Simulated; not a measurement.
## Na on Au(111): change of the work function

How does Na on the hcp site change the work function of Au(111) as the layer fills?

Program: an electronic-structure code. Level of theory: plane-wave DFT, RPBE, built-in PAW. Results are calculated unless marked as measured.

## 1. Starting point

The cell holds 4 atoms: 4 Au. Its edges and angles: a = 2.885 Å, b = 2.885 Å, c = 25.067 Å, α = 90.0°, β = 90.0°, γ = 60.0°. Vacuum lies along c.

## 2. The clean slab

The bare slab comes first, as the zero from which every change is counted. The two lowest layers are held at bulk places and the upper ones relax. The dipole correction removes the false field that a one-sided slab makes across the periodic vacuum, so each face gets a flat vacuum level of its own.

The input, input.yaml:

```yaml
crystal:
  lattice:
    - [2.8849956672, 0.0, 0.0]
    - [1.4424978336, 2.4984795376, 0.0]
    - [0.0, 0.0, 25.0667672949]
  atoms:
    - { symbol: Au, position: [0.0, 0.0, 0.3590411118] }
    - { symbol: Au, position: [0.3333333333, 0.3333333333, 0.4530137039] }
    - { symbol: Au, position: [0.6666666667, 0.6666666667, 0.5469862961] }
    - { symbol: Au, position: [0.0, 0.0, 0.6409588882] }
kpoints:
  mp_grid: { grid: [12, 12, 1] }
hamiltonian:
  xc: rpbe
scf:
  occupations: { method: fermi_dirac, width: 0.1 }
  convergence: { dr2_threshold: 1.0e-08 }
efield:
  axis: 3
  dipole_correction: true
  ramp_position: 0.97
  ramp_width: 0.06
relax:
  f_tol: 0.02
  max_steps: 60
  constraints: [{ sites: [0, 1] }]
output:
  write_potential: true
  write_density: true
  volumetric_format: npy
```

On the command line:

```console
dft run input.yaml --threads 4 --pin off --max-ram 12288MiB --backend cpu --events-out ev --progress --plain --runs-dir out
```

Numbers of over 12 decimals in the logs are rounded to 6 here.

The program printed:

```text
Engine: dft, aarch64-unknown-linux-gnu
Pseudopotentials: kind: paw
Pseudopotential: Au, paw, valence charge 19, recommended cutoff 420 eV (normal), Au.paw
Functional definition: RPBE
  parameter kappa = 0.804
  parameter beta = 0.066725
  exchange = rpbe_x(kappa = kappa, mu = beta*pi^2/3)
  correlation = pbe_c(beta = beta)
Crystal: 4 atoms, lattice volume = 180.684 Å³
Basis set: ecut = 420 eV, 3551 PW (Γ), exchange–correlation on 40×40×360 points (8 copies of the dense FFT grid, shifted against one another)
Bands: 46, of which v1, the nominal top of the filled ones, is band 38 counted from 1 (37 counted from 0)
Symmetry: 6 space group operations
k-points: 19 of 144 (time reversal used)
Non-local potential: Au, projectors of the file, l = 0: 3, l = 1: 2, l = 2: 2, l = 3: 1
PAW form: soft (Blöchl's): semilocal exchange-correlation on the pseudo side does not see the compensation charge
PAW frozen core: Au, regenerated for the run's functional, and the local potential with it (the file was generated under x = pbe(κ = 0.804, μ = 0.219515), c = pbe(β = 0.066725))
PAW one-centre angular grid: Au, 590 points (default); XC on 64 Gauss nodes
Initial density: superposition of atomic densities (neutral atoms: chi_scale 0, normalization atom), corrected by the library's trained network
Initial wavefunctions: pseudopotential atomic-orbital guess
Functional: x = rpbe, c = pbe(β = 0.066725)
SCF iter   1: F=—  HF=-52653.344183 eV  |F-HF|=—  |Δ(HF+E_count)|=         —  Δρ=3.24e-3  dr2=1.62e-1  ethr=1.77e-3  p=0.000 e·Å  D=2.37e-14 V/Å  ΔV_dip=-0.00 eV  dr2_dipole=1.25e-8  V_vac-E_F(+/−)=4.57/4.57 eV  ⟨swp⟩=8.5  Hψ=3792  notcnv=0  defer=10
efield: sawtooth ramp at fractional position 0.9700 (set: `efield.ramp_position`, or a place that a band, a saddle search or an elastic batch's reference lends), width 0.0600; the density the first Hamiltonian is built on has a dipole p = 0.000 e·Å; the dipole correction subtracts the counter field D = 2.37e-14 V/Å, which shifts the + side's vacuum level by -0.00 eV against the − side's; the planar-averaged density in the ramp window peaks in size at 8.1e-6 e/Å³
preconditioner: auto → LDOS  [metal: Δε(μ)=0.064 eV  Ē_g=9.117 eV  σ=0.100 eV  W_gap=0.16  n_scr=18 (ndim 8)  ℏωp=18.3 eV  f_vac=0.579  D(μ)=1.80/eV (n_scr^D=10)  β→1.0]
SCF iter   2: F=—  HF=-52653.348525 eV  |F-HF|=—  |Δ(HF+E_count)|=   4.34e-3  Δρ=3.33e-3  dr2=3.76e-2  ethr=2.14e-4  p=-0.000 e·Å  D=-3.82e-5 V/Å  ΔV_dip=0.00 eV  dr2_dipole=5.78e-9  V_vac-E_F(+/−)=4.97/4.97 eV  ⟨swp⟩=2.1  Hψ=1532  notcnv=0  defer=32
SCF iter   3: F=—  HF=-52653.339587 eV  |F-HF|=—  |Δ(HF+E_count)|=   8.94e-3  Δρ=4.99e-4  dr2=1.90e-3  ethr=4.94e-5  p=-0.000 e·Å  D=-1.42e-5 V/Å  ΔV_dip=0.00 eV  dr2_dipole=8.54e-9  V_vac-E_F(+/−)=4.89/4.89 eV  ⟨swp⟩=2.1  Hψ=1367  notcnv=0  defer=32
SCF iter   4: F=—  HF=-52653.339349 eV  |F-HF|=—  |Δ(HF+E_count)|=   2.38e-4  Δρ=2.44e-4  dr2=4.08e-4  ethr=2.50e-6  p=-0.000 e·Å  D=-6.09e-6 V/Å  ΔV_dip=0.00 eV  dr2_dipole=4.38e-11  V_vac-E_F(+/−)=4.91/4.91 eV  ⟨swp⟩=3.5  Hψ=1700  notcnv=0  defer=32
SCF iter   5: F=—  HF=-52653.339286 eV  |F-HF|=—  |Δ(HF+E_count)|=   6.26e-5  Δρ=6.60e-5  dr2=8.00e-6  ethr=5.37e-7  p=-0.000 e·Å  D=-3.18e-6 V/Å  ΔV_dip=0.00 eV  dr2_dipole=2.10e-11  V_vac-E_F(+/−)=4.91/4.91 eV  ⟨swp⟩=2.0  Hψ=1259  notcnv=0  defer=32
SCF iter   6: F=—  HF=-52653.339345 eV  |F-HF|=—  |Δ(HF+E_count)|=   5.81e-5  Δρ=2.06e-5  dr2=5.47e-7  ethr=1.05e-8  p=-0.000 e·Å  D=-1.19e-6 V/Å  ΔV_dip=0.00 eV  dr2_dipole=5.67e-11  V_vac-E_F(+/−)=4.91/4.91 eV  ⟨swp⟩=2.4  Hψ=1400  notcnv=0  defer=32
SCF iter   7: F=—  HF=-52653.339346 eV  |F-HF|=—  |Δ(HF+E_count)|=   1.26e-6  Δρ=6.38e-6  dr2=4.91e-8  ethr=7.19e-10  p=-0.000 e·Å  D=-5.06e-7 V/Å  ΔV_dip=0.00 eV  dr2_dipole=1.30e-11  V_vac-E_F(+/−)=4.91/4.91 eV  ⟨swp⟩=2.3  Hψ=1276  notcnv=0  defer=32
SCF iter   8: F=-52653.339346 eV  HF=-52653.339346 eV  |F-HF|=1.38e-8  |Δ(HF+E_count)|=   1.35e-7  Δρ=1.76e-6  dr2=4.38e-9  ethr=1.32e-11  p=-0.000 e·Å  D=-1.55e-7 V/Å  ΔV_dip=0.00 eV  dr2_dipole=6.82e-13  V_vac-E_F(+/−)=4.91/4.91 eV  ⟨swp⟩=10.5  Hψ=6266  notcnv=0
SCF 1 converged in 8 iterations: F = -52653.339346 eV  dr2 = 4.38e-9
  greatest PAW one-centre occupation: 1.000 electrons in one spin orbital (limit 2), on the Au atom at site 3 (counted from 0), in its partial waves of l = 0
relax step   1: F+E_penalty+E_count = -52653.33934596 eV  Δ(F+E_penalty+E_count) = +0.000e0 eV  max|allowed force component| = 6.381e-1 eV/Å  Δτ_max = 0.0000 Å  (8 SCF iters, accepted)
Initial density: handed on by an earlier stage of this run
Initial wavefunctions: those handed on with the density
iter 1 solved again at ethr=5.66e-5 eV; its pass at ethr=3.10e-3 eV (dr2=4.30e-2 eV) is discarded
SCF iter   1: F=—  HF=-52653.419796 eV  |F-HF|=—  |Δ(HF+E_count)|=         —  Δρ=4.83e-3  dr2=4.68e-2  ethr=5.66e-5  p=0.000 e·Å  D=1.94e-6 V/Å  ΔV_dip=-0.00 eV  dr2_dipole=1.30e-3  V_vac-E_F(+/−)=4.93/4.93 eV  ⟨swp⟩=2.0  Hψ=3682  notcnv=0  defer=23
efield: sawtooth ramp at fractional position 0.9700 (set: `efield.ramp_position`, or a place that a band, a saddle search or an elastic batch's reference lends), width 0.0600; the density the first Hamiltonian is built on has a dipole p = 0.000 e·Å; the dipole correction subtracts the counter field D = 1.94e-6 V/Å, which shifts the + side's vacuum level by -0.00 eV against the − side's; the planar-averaged density in the ramp window peaks in size at 1.2e-5 e/Å³
preconditioner: auto → LDOS  [metal: Δε(μ)=0.063 eV  Ē_g=9.078 eV  σ=0.100 eV  W_gap=0.16  n_scr=18 (ndim 8)  ℏωp=18.3 eV  f_vac=0.573  D(μ)=2.04/eV (n_scr^D=10)  β→1.0]
SCF iter   2: F=—  HF=-52653.424674 eV  |F-HF|=—  |Δ(HF+E_count)|=   4.88e-3  Δρ=3.59e-3  dr2=7.78e-2  ethr=5.66e-5  p=0.003 e·Å  D=3.48e-3 V/Å  ΔV_dip=-0.09 eV  dr2_dipole=1.06e-2  V_vac-E_F(+/−)=4.83/4.91 eV  ⟨swp⟩=2.4  Hψ=1456  notcnv=0  defer=23
SCF iter   3: F=—  HF=-52653.409724 eV  |F-HF|=—  |Δ(HF+E_count)|=   1.50e-2  Δρ=6.26e-4  dr2=3.07e-3  ethr=5.66e-5  p=-0.002 e·Å  D=-1.87e-3 V/Å  ΔV_dip=0.05 eV  dr2_dipole=9.40e-4  V_vac-E_F(+/−)=4.96/4.92 eV  ⟨swp⟩=2.1  Hψ=1444  notcnv=0  defer=23
SCF iter   4: F=—  HF=-52653.409755 eV  |F-HF|=—  |Δ(HF+E_count)|=   3.10e-5  Δρ=3.66e-4  dr2=6.49e-4  ethr=4.04e-6  p=-0.003 e·Å  D=-2.57e-3 V/Å  ΔV_dip=0.06 eV  dr2_dipole=4.29e-5  V_vac-E_F(+/−)=4.98/4.91 eV  ⟨swp⟩=2.0  Hψ=1296  notcnv=0  defer=23
[...]
SCF iter   4: F=—  HF=-52653.430558 eV  |F-HF|=—  |Δ(HF+E_count)|=   7.99e-5  Δρ=3.62e-4  dr2=7.22e-4  ethr=2.47e-6  p=-0.003 e·Å  D=-3.30e-3 V/Å  ΔV_dip=0.08 eV  dr2_dipole=1.47e-4  V_vac-E_F(+/−)=5.00/4.92 eV  ⟨swp⟩=3.2  Hψ=1626  notcnv=0  defer=32
SCF iter   5: F=—  HF=-52653.430440 eV  |F-HF|=—  |Δ(HF+E_count)|=   1.18e-4  Δρ=1.52e-4  dr2=1.35e-4  ethr=9.49e-7  p=-0.004 e·Å  D=-3.80e-3 V/Å  ΔV_dip=0.10 eV  dr2_dipole=3.98e-5  V_vac-E_F(+/−)=5.01/4.92 eV  ⟨swp⟩=2.0  Hψ=1176  notcnv=0  defer=32
SCF iter   6: F=—  HF=-52653.430433 eV  |F-HF|=—  |Δ(HF+E_count)|=   6.97e-6  Δρ=3.28e-5  dr2=8.71e-6  ethr=1.77e-7  p=-0.004 e·Å  D=-4.08e-3 V/Å  ΔV_dip=0.10 eV  dr2_dipole=3.14e-6  V_vac-E_F(+/−)=5.02/4.92 eV  ⟨swp⟩=2.1  Hψ=1208  notcnv=0  defer=32
SCF iter   7: F=—  HF=-52653.430491 eV  |F-HF|=—  |Δ(HF+E_count)|=   5.77e-5  Δρ=9.00e-6  dr2=3.03e-7  ethr=1.15e-8  p=-0.004 e·Å  D=-4.14e-3 V/Å  ΔV_dip=0.10 eV  dr2_dipole=7.09e-8  V_vac-E_F(+/−)=5.02/4.91 eV  ⟨swp⟩=2.1  Hψ=1289  notcnv=0  defer=32
SCF iter   8: F=—  HF=-52653.430491 eV  |F-HF|=—  |Δ(HF+E_count)|=   2.28e-7  Δρ=2.45e-6  dr2=2.21e-8  ethr=3.98e-10  p=-0.004 e·Å  D=-4.14e-3 V/Å  ΔV_dip=0.10 eV  dr2_dipole=4.63e-10  V_vac-E_F(+/−)=5.02/4.91 eV  ⟨swp⟩=2.2  Hψ=1376  notcnv=0  defer=32
SCF iter   9: F=-52653.430491 eV  HF=-52653.430491 eV  |F-HF|=6.56e-9  |Δ(HF+E_count)|=   2.66e-8  Δρ=1.05e-6  dr2=4.19e-9  ethr=1.32e-11  p=-0.004 e·Å  D=-4.14e-3 V/Å  ΔV_dip=0.10 eV  dr2_dipole=8.25e-11  V_vac-E_F(+/−)=5.02/4.92 eV  ⟨swp⟩=9.5  Hψ=5821  notcnv=0
SCF 3 converged in 9 iterations: F = -52653.430491 eV  dr2 = 4.19e-9
  greatest PAW one-centre occupation: 1.000 electrons in one spin orbital (limit 2), on the Au atom at site 2 (counted from 0), in its partial waves of l = 0
relax step   3: F+E_penalty+E_count = -52653.43049101 eV  Δ(F+E_penalty+E_count) = -2.081e-2 eV  max|allowed force component| = 5.203e-2 eV/Å  Δτ_max = 0.1485 Å  (9 SCF iters, accepted)
SCF iter   1: F=—  HF=-52653.431606 eV  |F-HF|=—  |Δ(HF+E_count)|=         —  Δρ=8.45e-4  dr2=1.60e-3  ethr=1.58e-5  p=-0.004 e·Å  D=-4.14e-3 V/Å  ΔV_dip=0.10 eV  dr2_dipole=5.00e-5  V_vac-E_F(+/−)=5.03/4.92 eV  ⟨swp⟩=3.5  Hψ=2111  notcnv=0  defer=32
efield: sawtooth ramp at fractional position 0.9700 (set: `efield.ramp_position`, or a place that a band, a saddle search or an elastic batch's reference lends), width 0.0600; the density the first Hamiltonian is built on has a dipole p = -0.004 e·Å; the dipole correction subtracts the counter field D = -4.14e-3 V/Å, which shifts the + side's vacuum level by +0.10 eV against the − side's; the planar-averaged density in the ramp window peaks in size at 9.8e-6 e/Å³
preconditioner: auto → LDOS  [metal: Δε(μ)=0.337 eV  Ē_g=8.883 eV  σ=0.100 eV  W_gap=0.49  n_scr=18 (ndim 8)  ℏωp=18.3 eV  f_vac=0.566  D(μ)=2.29/eV (n_scr^D=12)  β→1.0]
SCF iter   2: F=—  HF=-52653.431750 eV  |F-HF|=—  |Δ(HF+E_count)|=   1.44e-4  Δρ=6.85e-4  dr2=2.98e-3  ethr=2.10e-6  p=-0.003 e·Å  D=-3.19e-3 V/Å  ΔV_dip=0.08 eV  dr2_dipole=6.91e-4  V_vac-E_F(+/−)=5.00/4.92 eV  ⟨swp⟩=2.7  Hψ=1636  notcnv=0  defer=32
SCF iter   3: F=—  HF=-52653.431263 eV  |F-HF|=—  |Δ(HF+E_count)|=   4.87e-4  Δρ=1.09e-4  dr2=3.45e-4  ethr=2.10e-6  p=-0.004 e·Å  D=-4.15e-3 V/Å  ΔV_dip=0.10 eV  dr2_dipole=1.58e-4  V_vac-E_F(+/−)=5.02/4.92 eV  ⟨swp⟩=2.0  Hψ=1362  notcnv=0  defer=32
SCF iter   4: F=—  HF=-52653.431257 eV  |F-HF|=—  |Δ(HF+E_count)|=   6.45e-6  Δρ=1.11e-4  dr2=5.83e-5  ethr=4.54e-7  p=-0.005 e·Å  D=-4.57e-3 V/Å  ΔV_dip=0.11 eV  dr2_dipole=4.13e-6  V_vac-E_F(+/−)=5.03/4.92 eV  ⟨swp⟩=2.2  Hψ=1178  notcnv=0  defer=32
SCF iter   5: F=—  HF=-52653.431223 eV  |F-HF|=—  |Δ(HF+E_count)|=   3.37e-5  Δρ=2.44e-5  dr2=2.20e-6  ethr=7.67e-8  p=-0.005 e·Å  D=-4.72e-3 V/Å  ΔV_dip=0.12 eV  dr2_dipole=1.90e-9  V_vac-E_F(+/−)=5.04/4.92 eV  ⟨swp⟩=2.1  Hψ=1264  notcnv=0  defer=32
SCF iter   6: F=—  HF=-52653.431297 eV  |F-HF|=—  |Δ(HF+E_count)|=   7.35e-5  Δρ=5.31e-6  dr2=2.02e-7  ethr=2.90e-9  p=-0.005 e·Å  D=-4.70e-3 V/Å  ΔV_dip=0.12 eV  dr2_dipole=2.65e-8  V_vac-E_F(+/−)=5.04/4.92 eV  ⟨swp⟩=3.4  Hψ=1665  notcnv=0  defer=32
SCF iter   7: F=—  HF=-52653.431297 eV  |F-HF|=—  |Δ(HF+E_count)|=   1.34e-7  Δρ=1.70e-6  dr2=4.90e-8  ethr=2.66e-10  p=-0.005 e·Å  D=-4.69e-3 V/Å  ΔV_dip=0.12 eV  dr2_dipole=6.32e-9  V_vac-E_F(+/−)=5.04/4.92 eV  ⟨swp⟩=1.5  Hψ=1022  notcnv=0  defer=32
SCF iter   8: F=-52653.431297 eV  HF=-52653.431297 eV  |F-HF|=4.99e-9  |Δ(HF+E_count)|=   2.49e-8  Δρ=7.48e-7  dr2=2.80e-9  ethr=1.32e-11  p=-0.005 e·Å  D=-4.69e-3 V/Å  ΔV_dip=0.12 eV  dr2_dipole=4.77e-10  V_vac-E_F(+/−)=5.04/4.92 eV  ⟨swp⟩=8.3  Hψ=5941  notcnv=0
SCF 4 converged in 8 iterations: F = -52653.431297 eV  dr2 = 2.80e-9
relax step   4: F+E_penalty+E_count = -52653.43129670 eV  Δ(F+E_penalty+E_count) = -8.057e-4 eV  max|allowed force component| = 8.860e-3 eV/Å  Δτ_max = 0.0315 Å  (8 SCF iters, accepted)
NSCF: frozen V_eff on 19 k-points
the band table was solved once a step of the walk had ended and its energy, with any forces and stress, was formed, with the checks that follow a solve (4826 applications of the Hamiltonian). They found nothing against the state; the energy, forces and stress were not computed again (output.eigenvalues in the input reference)
SCF converged after 8 iterations
Free energy (F): -52653.431297 eV
Harris-Foulkes:  -52653.431297 eV  (|F-HF|=4.99e-9)
Internal energy: -52653.364303 eV  (E = F + TS)
E sigma→0 (E₀):  -52653.397800 eV
Entropy (-TS):   -0.066993 eV (-16.748 meV/atom)
Fermi energy:    4.706550 eV
Dipole field:    D = -0.004659 V/Å  (p = -0.004652 e·Å, saw-weighted, corrected)
Work function:   Φ+ = 5.0354 eV   Φ− = 4.9186 eV
Levels:          The Fermi level and band energies are counted from a zero that moves with the ramp; work functions are not
--- Per-component energies (eV) ---
  E_band       = -2015.441954
  E_kinetic    = 2417.458193
  E_local      = -121007.175696  (includes V_loc(G=0)·N_el)
  E_nonlocal   = 295.085416
  E_hartree    = 59410.800560
  E_xc         = -910.959159
  E_vxc        = -1097.388679  (∫ρ·V_xc dr)
  E_paw        = -38883.894492  (= ΣΔE_a)
  E_vpaw       = -1445.066976  (= ΣTr[D̂ρ^β])
  E_aug_tail   = 0.005938  (compensation charges beyond the density's cutoff)
  E_efield     = 0.000011  (sawtooth field / dipole correction)
  E_vefield    = 0.046183  (∫n·V_field dr)
  E_ewald      = 46025.503743
  E_core_change = -0.188818  (= ΣΔE_core)
  E_smearing   = -0.066993  (= −TS)
  E_closure    = -0.000000  (closes the sum)
  Σ components = -52653.431297   (vs F -52653.431297, Δ=0.00e0)
--- Forces (eV/Å), atoms counted from 1 ---
  atom   1  Au    -0.00000000     0.00000000    -0.66309691
  atom   2  Au     0.00000000    -0.00000000     0.66111119
  atom   3  Au     0.00000000    -0.00000000    -0.00686226
  atom   4  Au     0.00000000    -0.00000000     0.00885959
  max |Σ_I F_I| component: 1.16e-5 eV/Å
--- Band table (eV; the first three rows and the last of 19) ---
  k-point 0: bands = [... 34 lower, 1.9437, 2.4064, 2.4064, 2.6063, 2.6063, 3.3608, 4.7216, 8.7412, ... 4 higher]
  k-point 1: bands = [... 34 lower, 1.9471, 2.1523, 2.3981, 2.4316, 2.6085, 3.7454, 5.2974, 8.8632, ... 4 higher]
  k-point 2: bands = [... 34 lower, 1.8841, 1.8869, 2.3698, 2.6130, 2.7101, 4.3818, 6.4891, 9.2461, ... 4 higher]
  k-point 18: bands = [... 34 lower, 2.4299, 2.4615, 7.6620, 7.7127, 7.7597, 8.2827, 9.5832, 9.6342, ... 4 higher]
--- Relaxed structure (4 steps of the walk, 4 accepted, 0 SCFs on fresh bases) ---
  F+E_penalty+E_count = -52653.43129670 eV   max|allowed force component| = 8.860e-3 eV/Å
  atoms:
    - { symbol: Au, position: [0.0, 0.0, 0.359041] }
    - { symbol: Au, position: [0.333333, 0.333333, 0.453014] }
    - { symbol: Au, position: [0.666667, 0.666667, 0.552835] }
    - { symbol: Au, position: [2.4041101677637648e-17, 0, 0.655912] }
```

Wall time 14 s (4 threads of Arm Neoverse V1, shared host); peak memory 0.51 GiB; 55 s of CPU time.

Step by step:

```tsv
step	energy less that of the first step (eV)	largest force component (eV/Å)
1	0.0000	0.6381
2	-0.0703	0.2268
3	-0.0911	0.0520
4	-0.0920	0.0089
```

Forces are held to the 6 operations that the run works with; a distortion that breaks them can't arise in this run.

The atoms that moved most (Å):

```tsv
atom	dx	dy	dz	length
Au4	0.000	0.000	0.375	0.375
Au3	0.000	0.000	0.147	0.147
```

Numbers from this step:

```
energy at zero smearing        : -52653.3978 eV
work function, upper face      : 5.035 eV
work function, lower face      : 4.919 eV
dipole along the normal        : -0.004652 e·Å
step between the vacuum levels : 0.1168 eV
```

Running mean over 2.356 Å of the planar mean; the ramp of the sawtooth is left out. Table of electron's electrostatic potential energy less the Fermi level by z:

```tsv
z (Å)	electron's electrostatic potential energy less the Fermi level (eV)
3.5	4.92
4.0	4.92
4.5	4.92
5.0	4.91
5.5	4.90
6.0	4.85
6.5	4.66
7.0	3.85
7.5	0.909
8.0	-3.59
8.5	-7.21
9.0	-8.40
9.5	-8.66
10.0	-8.75
10.5	-8.79
11.0	-8.81
11.5	-8.69
12.0	-8.04
12.5	-7.50
13.0	-7.69
13.5	-8.40
14.0	-8.48
14.5	-7.59
15.0	-6.65
15.5	-6.82
16.0	-7.85
16.5	-8.06
17.0	-6.73
17.5	-2.91
18.0	1.52
18.5	4.16
19.0	4.83
19.5	4.98
20.0	5.02
20.5	5.03
21.0	5.03
21.5	5.04
22.0	5.04
```

The relaxation took 4 steps and lowered the energy by 0.092 eV; the largest force on the free atoms ends at 0.0089 eV/Å.

The work function of the upper face is 5.04 eV.

[end of part 1 of 5]

[Logs are printed without paths, hosts, clocks, repeated set-up lines and the standing remarks that a program may print on its own settings, such as how far it seeks lower states.]

[Hosts, paths, dates, database ids (printed as entryN), source tags and the programs' standing remarks are cut or masked in the printed files.]

[Maps of the electrostatic potential energy from the program leave out the sawtooth potential of an applied field or a dipole correction, so their vacuum need not be flat; planar profiles and work functions include it.]
